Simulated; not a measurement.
## Simulated STM of Fe(310)

What would an STM show on Fe(310) at several biases?

Main program and level: unnamed code; plane-wave DFT, PBE, built-in PAW, in the first sound run; inputs show where later runs differ.

## (1) The starting structure

The cell holds 10 atoms: 10 Fe. Cell: a = 2.870 Å, b = 4.759 Å, c = 25.168 Å, α = 90.0°, β = 90.0°, γ = 107.5°. Vacuum lies along c.

## (2) Relaxing the slab

The structure is relaxed first, because levels and dipoles at a surface follow the positions of the outer atoms.

File input.yaml:

```yaml
crystal:
  lattice:
    - [2.87, 0.0, 0.0]
    - [-1.435, 4.53786844, 0.0]
    - [0.0, 0.0, 25.1681631962]
  atoms:
    - { symbol: Fe, position: [0.9, 0.8, 0.3377282614], spin: 2.5 }
    - { symbol: Fe, position: [0.2, 0.4, 0.3737886478], spin: 2.5 }
    - { symbol: Fe, position: [0.5, 0.0, 0.4098490341], spin: 2.5 }
    - { symbol: Fe, position: [0.8, 0.6, 0.4459094205], spin: 2.5 }
    - { symbol: Fe, position: [0.1, 0.2, 0.4819698068], spin: 2.5 }
    - { symbol: Fe, position: [0.4, 0.8, 0.5180301932], spin: 2.5 }
    - { symbol: Fe, position: [0.7, 0.4, 0.5540905795], spin: 2.5 }
    - { symbol: Fe, position: [0.0, 0.0, 0.5901509659], spin: 2.5 }
    - { symbol: Fe, position: [0.3, 0.6, 0.6262113522], spin: 2.5 }
    - { symbol: Fe, position: [0.6, 0.2, 0.6622717386], spin: 2.5 }
magnetization:
  spin_polarized: true
kpoints:
  mp_grid: { grid: [10, 6, 1] }
hamiltonian:
  xc: pbe
scf:
  occupations: { method: fermi_dirac, width: 0.1 }
  convergence: { dr2_threshold: 1.0e-08 }
efield:
  axis: 3
  dipole_correction: true
  ramp_position: 0.97
  ramp_width: 0.06
relax:
  f_tol: 0.015
  max_steps: 90
  constraints: [{ sites: [0, 1, 2] }]
output:
  write_potential: true
  write_density: true
  volumetric_format: npy
```

Run with:

```
> dft run input.yaml --threads 4 --pin off --max-ram 6144MiB --backend cpu --events-out ev --progress --plain --runs-dir out
```

Numbers of over 12 decimals in the logs are rounded to 6 here.

The log of the run:

```text
Warning: crystal.symmetry: narrowed to the stabiliser of the k-point mesh — unitary ops 2 → 1; excluded 1 operation that carries a point of the 10×6×1 mesh (shift [0, 0, 0]) off the mesh (the run samples exactly the mesh kpoints.mp_grid names, as under crystal.symmetry.detect: false, and its converged state has the mesh's symmetry, not the crystal's; ε∞, the Born charges and the force constants of a linear response (`dielectric:` by the response, `phonons.method: dfpt`) are averaged over those of the crystal's operations that the state keeps within a tolerance, where `mesh_tensors`, `unaveraged_element` or `gamma_mean_max_change_ev_ang2` stands beside them; [rest of the remark cut]
Engine: dft, x86_64-unknown-linux-gnu
Pseudopotentials: kind: paw
Pseudopotential: Fe, paw, valence charge 16, recommended cutoff 420 eV (normal), Fe.paw
Functional definition: PBE
  parameter kappa = 0.804
  parameter beta = 0.066725
  exchange = pbe_x(kappa = kappa, mu = beta*pi^2/3)
  correlation = pbe_c(beta = beta)
Crystal: 10 atoms, lattice volume = 327.782 Å³
Basis set: ecut = 420 eV, 6383 PW (Γ), exchange–correlation on 40×64×360 points (8 copies of the dense FFT grid, shifted against one another)
Bands: 111, of which v1, the nominal top of the filled ones, is band 80 counted from 1 (79 counted from 0)
Symmetry: 1 space group operations
k-points: 32 of 60 (time reversal used)
Non-local potential: Fe, projectors of the file, l = 0: 3, l = 1: 2, l = 2: 3, l = 3: 1
PAW form: soft (Blöchl's): semilocal exchange-correlation on the pseudo side does not see the compensation charge
PAW one-centre angular grid: Fe, 590 points (default); XC on 64 Gauss nodes
Initial density: superposition of atomic densities (neutral atoms: chi_scale 0, normalization atom)
Starting moments: Σ|m| = 25 μB on 10 of 10 sites
Initial wavefunctions: pseudopotential atomic-orbital guess
Functional: x = pbe(κ = 0.804, μ = 0.219515), c = pbe(β = 0.066725)
SCF iter   1: F=—  HF=-44799.119672 eV  |F-HF|=—  |Δ(HF+E_count)|=         —  Δρ=4.60e-2 (↑1.76e-2 ↓4.60e-2)  dr2=2.86e1  dr2_m=1.69e0  M=24.547 μB ∫|m|=24.841 μB  β_m=1.00  ethr=3.10e-3  p=0.000 e·Å  D=1.59e-13 V/Å  ΔV_dip=-0.00 eV  dr2_dipole=6.24e-8  V_vac-E_F(+/−)=7.48/7.48 eV  ⟨swp⟩=9.7  Hψ=35143  notcnv=0  defer=247
Mixer restart at iter 1: flushing history
efield: sawtooth ramp at fractional position 0.9700 (set: `efield.ramp_position`, or a place that a band, a saddle search or an elastic batch's reference lends), width 0.0600; the density the first Hamiltonian is built on has a dipole p = 0.000 e·Å; the dipole correction subtracts the counter field D = 1.59e-13 V/Å, which shifts the + side's vacuum level by -0.00 eV against the − side's; the planar-averaged density in the ramp window peaks in size at 4.2e-5 e/Å³
preconditioner: auto → LDOS  [metal: Δε(μ)=0.007 eV  Ē_g=6.372 eV  σ=0.100 eV  W_gap=0.02  n_scr=76 (ndim 8)  ℏωp=18.3 eV  f_vac=0.563  D(μ)=11.63/eV (n_scr^D=90)]
spin=Collinear: LDOS preconditioning applied to the charge; magnetization (m = ρ↑ − ρ↓) channel mixes plain (no charge-response kernel on spin).
SCF iter   2: F=—  HF=-44795.545243 eV  |F-HF|=—  |Δ(HF+E_count)|=    3.57e0  Δρ=1.37e-2 (↑1.37e-2 ↓1.12e-2)  dr2=4.42e0  dr2_m=2.18e-1  M=24.797 μB ∫|m|=25.611 μB  β_m=0.35  ethr=3.10e-3  p=0.000 e·Å  D=2.28e-6 V/Å  ΔV_dip=-0.00 eV  dr2_dipole=6.56e-10  V_vac-E_F(+/−)=5.75/5.75 eV  ⟨swp⟩=3.0  Hψ=13179  notcnv=0  defer=554
density mixer auto → msr1: a metal under ldos (density of states about μ 2.75 of a free-electron gas's, 76 screened modes)
SCF iter   3: F=—  HF=-44798.222039 eV  |F-HF|=—  |Δ(HF+E_count)|=    2.68e0  Δρ=6.41e-3 (↑6.41e-3 ↓4.55e-3)  dr2=3.75e-1  dr2_m=4.13e-2  M=24.766 μB ∫|m|=25.790 μB  β_m=0.44  ethr=2.76e-3  p=0.000 e·Å  D=8.16e-7 V/Å  ΔV_dip=-0.00 eV  dr2_dipole=1.62e-10  V_vac-E_F(+/−)=4.70/4.70 eV  ⟨swp⟩=2.3  Hψ=9538  notcnv=0  defer=531
SCF iter   4: F=—  HF=-44800.084095 eV  |F-HF|=—  |Δ(HF+E_count)|=    1.86e0  Δρ=4.33e-3 (↑4.33e-3 ↓2.69e-3)  dr2=5.29e-2  dr2_m=2.69e-2  M=24.918 μB ∫|m|=26.062 μB  β_m=0.66  ethr=2.35e-4  p=0.000 e·Å  D=9.02e-7 V/Å  ΔV_dip=-0.00 eV  dr2_dipole=1.90e-10  V_vac-E_F(+/−)=4.12/4.12 eV  ⟨swp⟩=3.0  Hψ=12882  notcnv=0  defer=519
SCF iter   5: F=—  HF=-44800.683044 eV  |F-HF|=—  |Δ(HF+E_count)|=         —  Δρ=5.79e-3 (↑5.79e-3 ↓3.99e-3)  dr2=6.38e-2  dr2_m=6.57e-2  M=25.463 μB ∫|m|=26.638 μB  β_m=0.66  ethr=3.31e-5  p=-0.000 e·Å  D=-7.88e-7 V/Å  ΔV_dip=0.00 eV  dr2_dipole=1.22e-8  V_vac-E_F(+/−)=4.01/4.01 eV  ⟨swp⟩=2.7  Hψ=14611  notcnv=0  defer=513
SCF iter   6: F=—  HF=-44800.683793 eV  |F-HF|=—  |Δ(HF+E_count)|=   7.48e-4  Δρ=1.55e-3 (↑1.26e-3 ↓1.55e-3)  dr2=1.13e-2  dr2_m=2.91e-3  M=25.430 μB ∫|m|=26.646 μB  β_m=0.68  ethr=3.31e-5  p=0.000 e·Å  D=7.45e-7 V/Å  ΔV_dip=-0.00 eV  dr2_dipole=3.55e-9  V_vac-E_F(+/−)=3.92/3.92 eV  ⟨swp⟩=2.6  Hψ=13402  notcnv=0  defer=507
SCF iter   7: F=—  HF=-44800.690160 eV  |F-HF|=—  |Δ(HF+E_count)|=   6.37e-3  Δρ=1.64e-3 (↑1.64e-3 ↓5.99e-4)  dr2=6.86e-3  dr2_m=2.71e-3  M=25.461 μB ∫|m|=26.683 μB  β_m=0.59  ethr=7.05e-6  p=-0.000 e·Å  D=-6.70e-8 V/Å  ΔV_dip=0.00 eV  dr2_dipole=4.09e-9  V_vac-E_F(+/−)=3.92/3.92 eV  ⟨swp⟩=2.8  Hψ=14733  notcnv=0  defer=511
SCF iter   8: F=—  HF=-44800.687639 eV  |F-HF|=—  |Δ(HF+E_count)|=   2.52e-3  Δρ=3.14e-4 (↑3.01e-4 ↓3.14e-4)  dr2=2.75e-4  dr2_m=2.39e-4  M=25.463 μB ∫|m|=26.689 μB  β_m=0.67  ethr=4.29e-6  p=0.000 e·Å  D=3.95e-7 V/Å  ΔV_dip=-0.00 eV  dr2_dipole=2.53e-10  V_vac-E_F(+/−)=3.93/3.93 eV  ⟨swp⟩=2.7  Hψ=13059  notcnv=0  defer=509
SCF iter   9: F=—  HF=-44800.687748 eV  |F-HF|=—  |Δ(HF+E_count)|=   1.09e-4  Δρ=9.19e-5 (↑8.93e-5 ↓9.19e-5)  dr2=8.55e-5  dr2_m=6.04e-6  M=25.471 μB ∫|m|=26.698 μB  β_m=0.72  ethr=1.72e-7  p=0.000 e·Å  D=3.94e-8 V/Å  ΔV_dip=-0.00 eV  dr2_dipole=3.48e-10  V_vac-E_F(+/−)=3.94/3.94 eV  ⟨swp⟩=2.7  Hψ=13070  notcnv=0  defer=509
SCF iter  10: F=—  HF=-44800.687786 eV  |F-HF|=—  |Δ(HF+E_count)|=   3.83e-5  Δρ=5.36e-5 (↑2.44e-5 ↓5.36e-5)  dr2=1.41e-5  dr2_m=1.74e-6  M=25.474 μB ∫|m|=26.701 μB  β_m=0.77  ethr=5.34e-8  p=0.000 e·Å  D=2.21e-7 V/Å  ΔV_dip=-0.00 eV  dr2_dipole=7.50e-10  V_vac-E_F(+/−)=3.94/3.94 eV  ⟨swp⟩=2.0  Hψ=9412  notcnv=0  defer=509
SCF iter  11: F=—  HF=-44800.687791 eV  |F-HF|=—  |Δ(HF+E_count)|=   4.93e-6  Δρ=5.93e-5 (↑5.93e-5 ↓1.47e-5)  dr2=1.14e-5  dr2_m=2.20e-6  M=25.477 μB ∫|m|=26.704 μB  β_m=0.61  ethr=8.80e-9  p=-0.000 e·Å  D=-2.51e-7 V/Å  ΔV_dip=0.00 eV  dr2_dipole=1.74e-9  V_vac-E_F(+/−)=3.94/3.94 eV  ⟨swp⟩=2.9  Hψ=14246  notcnv=0  defer=509
[...]
density mixer auto → msr1: a metal under ldos (density of states about μ 2.56 of a free-electron gas's, 76 screened modes)
SCF iter   3: F=—  HF=-44800.755521 eV  |F-HF|=—  |Δ(HF+E_count)|=   4.75e-6  Δρ=1.88e-4 (↑1.88e-4 ↓1.16e-4)  dr2=1.72e-4  dr2_m=1.75e-5  M=25.107 μB ∫|m|=26.261 μB  β_m=0.57  ethr=3.99e-7  p=-0.006 e·Å  D=-3.45e-3 V/Å  ΔV_dip=0.09 eV  dr2_dipole=4.57e-5  V_vac-E_F(+/−)=4.03/3.95 eV  ⟨swp⟩=1.1  Hψ=7114  notcnv=0  defer=513
SCF iter   4: F=—  HF=-44800.755560 eV  |F-HF|=—  |Δ(HF+E_count)|=   3.91e-5  Δρ=4.44e-5 (↑4.44e-5 ↓4.41e-5)  dr2=1.36e-5  dr2_m=2.03e-6  M=25.107 μB ∫|m|=26.262 μB  β_m=0.62  ethr=1.08e-7  p=-0.006 e·Å  D=-3.36e-3 V/Å  ΔV_dip=0.08 eV  dr2_dipole=4.05e-7  V_vac-E_F(+/−)=4.03/3.94 eV  ⟨swp⟩=2.2  Hψ=10830  notcnv=0  defer=513
SCF iter   5: F=—  HF=-44800.755570 eV  |F-HF|=—  |Δ(HF+E_count)|=   1.05e-5  Δρ=3.99e-5 (↑3.99e-5 ↓1.65e-5)  dr2=9.03e-6  dr2_m=1.39e-6  M=25.108 μB ∫|m|=26.263 μB  β_m=0.59  ethr=8.52e-9  p=-0.006 e·Å  D=-3.29e-3 V/Å  ΔV_dip=0.08 eV  dr2_dipole=2.75e-6  V_vac-E_F(+/−)=4.03/3.94 eV  ⟨swp⟩=2.4  Hψ=13032  notcnv=0  defer=513
SCF iter   6: F=—  HF=-44800.755571 eV  |F-HF|=—  |Δ(HF+E_count)|=   6.48e-7  Δρ=1.31e-5 (↑1.31e-5 ↓1.01e-5)  dr2=3.57e-6  dr2_m=1.71e-7  M=25.108 μB ∫|m|=26.263 μB  β_m=0.54  ethr=5.64e-9  p=-0.006 e·Å  D=-3.26e-3 V/Å  ΔV_dip=0.08 eV  dr2_dipole=9.42e-8  V_vac-E_F(+/−)=4.02/3.94 eV  ⟨swp⟩=2.5  Hψ=11645  notcnv=0  defer=513
SCF iter   7: F=—  HF=-44800.755572 eV  |F-HF|=—  |Δ(HF+E_count)|=   4.84e-7  Δρ=6.54e-6 (↑6.54e-6 ↓4.72e-6)  dr2=8.60e-7  dr2_m=4.30e-8  M=25.107 μB ∫|m|=26.263 μB  β_m=0.58  ethr=2.23e-9  p=-0.006 e·Å  D=-3.22e-3 V/Å  ΔV_dip=0.08 eV  dr2_dipole=2.92e-8  V_vac-E_F(+/−)=4.02/3.94 eV  ⟨swp⟩=1.8  Hψ=8810  notcnv=0  defer=513
SCF iter   8: F=—  HF=-44800.755572 eV  |F-HF|=—  |Δ(HF+E_count)|=   1.29e-7  Δρ=3.44e-6 (↑3.44e-6 ↓2.74e-6)  dr2=1.53e-7  dr2_m=1.60e-8  M=25.107 μB ∫|m|=26.263 μB  β_m=0.57  ethr=5.38e-10  p=-0.006 e·Å  D=-3.21e-3 V/Å  ΔV_dip=0.08 eV  dr2_dipole=1.47e-8  V_vac-E_F(+/−)=4.02/3.94 eV  ⟨swp⟩=2.0  Hψ=9391  notcnv=0  defer=513
SCF iter   9: F=—  HF=-44800.755572 eV  |F-HF|=—  |Δ(HF+E_count)|=   6.01e-8  Δρ=2.19e-6 (↑2.19e-6 ↓1.11e-6)  dr2=2.46e-8  dr2_m=6.13e-9  M=25.107 μB ∫|m|=26.263 μB  β_m=0.60  ethr=9.57e-11  p=-0.006 e·Å  D=-3.21e-3 V/Å  ΔV_dip=0.08 eV  dr2_dipole=8.00e-9  V_vac-E_F(+/−)=4.02/3.94 eV  ⟨swp⟩=2.1  Hψ=10368  notcnv=0  defer=513
SCF iter  10: F=—  HF=-44800.755572 eV  |F-HF|=—  |Δ(HF+E_count)|=   2.16e-8  Δρ=1.14e-6 (↑1.14e-6 ↓6.86e-7)  dr2=4.91e-9  dr2_m=1.20e-9  M=25.107 μB ∫|m|=26.263 μB  β_m=0.57  ethr=1.54e-11  p=-0.006 e·Å  D=-3.20e-3 V/Å  ΔV_dip=0.08 eV  dr2_dipole=9.86e-13  V_vac-E_F(+/−)=4.02/3.94 eV  ⟨swp⟩=3.2  Hψ=14425  notcnv=0  defer=513
SCF iter  11: F=-44800.755572 eV  HF=-44800.755572 eV  |F-HF|=1.36e-9  |Δ(HF+E_count)|=  2.26e-10  Δρ=7.99e-7 (↑4.05e-7 ↓7.99e-7)  dr2=4.55e-9  dr2_m=7.86e-10  M=25.107 μB ∫|m|=26.263 μB  ethr=3.07e-12  p=-0.006 e·Å  D=-3.20e-3 V/Å  ΔV_dip=0.08 eV  dr2_dipole=8.53e-11  V_vac-E_F(+/−)=4.02/3.94 eV  ⟨swp⟩=6.2  Hψ=40429  notcnv=0
SCF 4 converged in 11 iterations: F = -44800.755572 eV  dr2 = 4.55e-9
relax step   4: F+E_penalty+E_count = -44800.75557176 eV  Δ(F+E_penalty+E_count) = -3.957e-4 eV  max|allowed force component| = 9.514e-3 eV/Å  Δτ_max = 0.0160 Å  (11 SCF iters, accepted)
NSCF: frozen V_eff on 32 k-points
the band table was solved once a step of the walk had ended and its energy, with any forces and stress, was formed, with the checks that follow a solve (39520 applications of the Hamiltonian). They found nothing against the state; the energy, forces and stress were not computed again (output.eigenvalues in the input reference)
WARN: The output density's exchange-correlation potential varies sharply where the density is thin. Do not read a vacuum level from v_tot or v_xc, or from such a field of the output density. On a cell that repeats whose density bears no net charge and no dipole along the vacuum's axis use v_es (v_loc + v_h of the components); under efield.dipole_correction with no amplitude use v_es + v_field, which holds any externa [...]
SCF converged after 11 iterations
Magnetization: 25.1073 μB (92.5537 up, 67.4463 down)
Absolute magnetization: 26.2639 μB (∫|ρ↑−ρ↓|, with the PAW one-centre terms)
Spin contamination: 0.4588 ħ² per cell (⟨S²⟩ above its minimum at these occupations)
Per-site moments (μB) at R_I (Å): [(2.939199, 1.025266), (2.657304, 1.016502), (2.343088, 1.017062), (2.364159, 1.014210), (2.273131, 1.016654), (2.261701, 1.014210), (2.409212, 1.016654), (2.263702, 0.983477), (2.681478, 1.022201), (2.841811, 0.983477)]
Free energy (F): -44800.755572 eV
Harris-Foulkes:  -44800.755572 eV  (|F-HF|=1.36e-9)
Internal energy: -44800.423812 eV  (E = F + TS)
E sigma→0 (E₀):  -44800.589692 eV
Entropy (-TS):   -0.331760 eV (-33.176 meV/atom)
Fermi energy:    3.953451 eV
Dipole field:    D = -0.003192 V/Å  (p = -0.005781 e·Å, saw-weighted, corrected)
Work function:   Φ+ = 4.0226 eV   Φ− = 3.9423 eV
Levels:          The Fermi level and band energies are counted from a zero that moves with the ramp; work functions are not
--- Per-component energies (eV) ---
  E_band       = -4444.274078
  E_kinetic    = 3486.194529
  E_local      = -333232.731595  (includes V_loc(G=0)·N_el)
  E_nonlocal   = 2209.434835
  E_hartree    = 163804.250621
  E_xc         = -1167.271260
  E_vxc        = -1502.135564  (∫ρ·V_xc dr)
  E_paw        = -13678.171687  (= ΣΔE_a)
  E_vpaw       = -3013.499173  (= ΣTr[D̂ρ^β])
  E_aug_tail   = 0.008091  (compensation charges beyond the density's cutoff)
  E_efield     = 0.000009  (sawtooth field / dipole correction)
  E_vefield    = -0.029185  (∫n·V_field dr)
  E_ewald      = 133777.862646
  E_smearing   = -0.331760  (= −TS)
  E_closure    = -0.000000  (closes the sum)
  Σ components = -44800.755572   (vs F -44800.755572, Δ=0.00e0)
--- Forces (eV/Å), atoms counted from 1 ---
  atom   1  Fe     0.00000214     0.19768711     0.67513811
  atom   2  Fe    -0.00120364    -0.04421387    -0.25696677
  atom   3  Fe     0.00102901    -0.14580291    -0.42001648
  atom   4  Fe     0.00000877     0.00030196     0.00271664
  atom   5  Fe    -0.00004204    -0.00004947    -0.00069960
  atom   6  Fe     0.00007575     0.00214198    -0.00381540
  atom   7  Fe    -0.00002313     0.00241946     0.00500896
  atom   8  Fe    -0.00003981     0.00066496    -0.00616946
  atom   9  Fe     0.00010068    -0.00361887    -0.00115944
  atom  10  Fe     0.00009193    -0.00951450     0.00593776
  max |Σ_I F_I| component: 2.57e-5 eV/Å
--- Band table (eV; the first three rows and the last of 64) ---
  k-point 0 ↑: bands = [... 76 lower, 2.4294, 2.4566, 2.5432, 2.5817, 2.6357, 2.7052, 2.7280, 2.7477, ... 27 higher]
  k-point 1 ↑: bands = [... 76 lower, 2.4757, 2.4844, 2.5108, 2.6533, 2.6678, 2.7516, 2.7557, 2.7939, ... 27 higher]
  k-point 2 ↑: bands = [... 76 lower, 2.5281, 2.5831, 2.6530, 2.7010, 2.7370, 2.7596, 2.8007, 2.8630, ... 27 higher]
  k-point 31 ↓: bands = [... 76 lower, 5.5030, 5.5595, 5.5878, 5.6075, 5.7672, 5.7972, 5.8200, 5.8289, ... 27 higher]
--- Relaxed structure (4 steps of the walk, 4 accepted, 0 SCFs on fresh bases) ---
  F+E_penalty+E_count = -44800.75557176 eV   max|allowed force component| = 9.514e-3 eV/Å
  atoms:
    - { symbol: Fe, position: [0.9, 0.8, 0.3377282614] }
    - { symbol: Fe, position: [0.2, 0.4, 0.373789] }
    - { symbol: Fe, position: [0.5, 0.0, 0.4098490341] }
    - { symbol: Fe, position: [0.800063, 0.599837, 0.444777] }
    - { symbol: Fe, position: [0.100596, 0.200780, 0.480831] }
    - { symbol: Fe, position: [0.401427, 0.802407, 0.515202] }
    - { symbol: Fe, position: [0.702593, 0.404634, 0.551461] }
    - { symbol: Fe, position: [0.000393304, -5.698494119488842e-6, 0.586220] }
    - { symbol: Fe, position: [0.301195, 0.601394, 0.623488] }
    - { symbol: Fe, position: [0.594023, 0.187142, 0.653933] }
```

The job ended after 3.1 min (4 threads of Intel Xeon 6975P-C (Granite Rapids), shared host; peak memory 2.2 GiB).

Step by step:

```
step  energy less that of the first step (eV)  largest force component (eV/Å)
   1                                   0.0000                          0.6974
   2                                  -0.0501                          0.3459
   3                                  -0.0674                          0.0348
   4                                  -0.0678                          0.0095
```

The atoms that moved most (Å):

```
atom     dx      dy      dz  length
Fe10  0.001  -0.058  -0.210   0.218
 Fe8  0.001   0.000  -0.099   0.099
 Fe6  0.001   0.011  -0.071   0.072
 Fe7  0.001   0.021  -0.066   0.069
 Fe9  0.001   0.006  -0.069   0.069
 Fe5  0.001   0.004  -0.029   0.029
 Fe4  0.000  -0.001  -0.028   0.029
```

Final coordinates:

```cif
data_structure
_symmetry_space_group_name_H-M 'P 1'
_symmetry_Int_Tables_number 1
_cell_length_a 2.8700
_cell_length_b 4.7594
_cell_length_c 25.1682
_cell_angle_alpha 90.000
_cell_angle_beta 90.000
_cell_angle_gamma 107.548
_cell_volume 327.78
loop_
_atom_site_label
_atom_site_type_symbol
_atom_site_fract_x
_atom_site_fract_y
_atom_site_fract_z
_atom_site_occupancy
Fe1 Fe 0.90000 0.80000 0.33773 1
Fe2 Fe 0.20000 0.40000 0.37379 1
Fe3 Fe 0.50000 0.00000 0.40985 1
Fe4 Fe 0.80006 0.59984 0.44478 1
Fe5 Fe 0.10060 0.20078 0.48083 1
Fe6 Fe 0.40143 0.80241 0.51520 1
Fe7 Fe 0.70259 0.40463 0.55146 1
Fe8 Fe 0.00039 0.99999 0.58622 1
Fe9 Fe 0.30120 0.60139 0.62349 1
Fe10 Fe 0.59402 0.18714 0.65393 1
```

This step gave:

| Item | Value |
| --- | --- |
| energy at zero smearing | -44800.5897 eV |
| total moment | 25.11 μB |
| work function, upper face | 4.023 eV |
| work function, lower face | 3.942 eV |
| dipole along the normal | -0.005781 e·Å |
| step between the vacuum levels | 0.08035 eV |

Site moment by atom:

```
atom  site moment (μB)
 Fe1              2.94
 Fe2              2.66
 Fe3              2.34
 Fe4              2.36
 Fe5              2.27
 Fe6              2.26
 Fe7              2.41
 Fe8              2.26
 Fe9              2.68
Fe10              2.84
```

The relaxation took 4 steps and lowered the energy by 0.068 eV; the largest force on the free atoms ends at 0.0095 eV/Å.

The work function of the upper face is 4.02 eV.

(Continued in part 2 of 3.)

[Logs are printed without paths, hosts, clocks, repeated set-up lines and the standing remarks that a program may print on its own settings, such as how far it seeks lower states.]

[Hosts, paths, dates, database ids (printed as entryN), source tags and the programs' standing remarks are cut or masked in the printed files.]
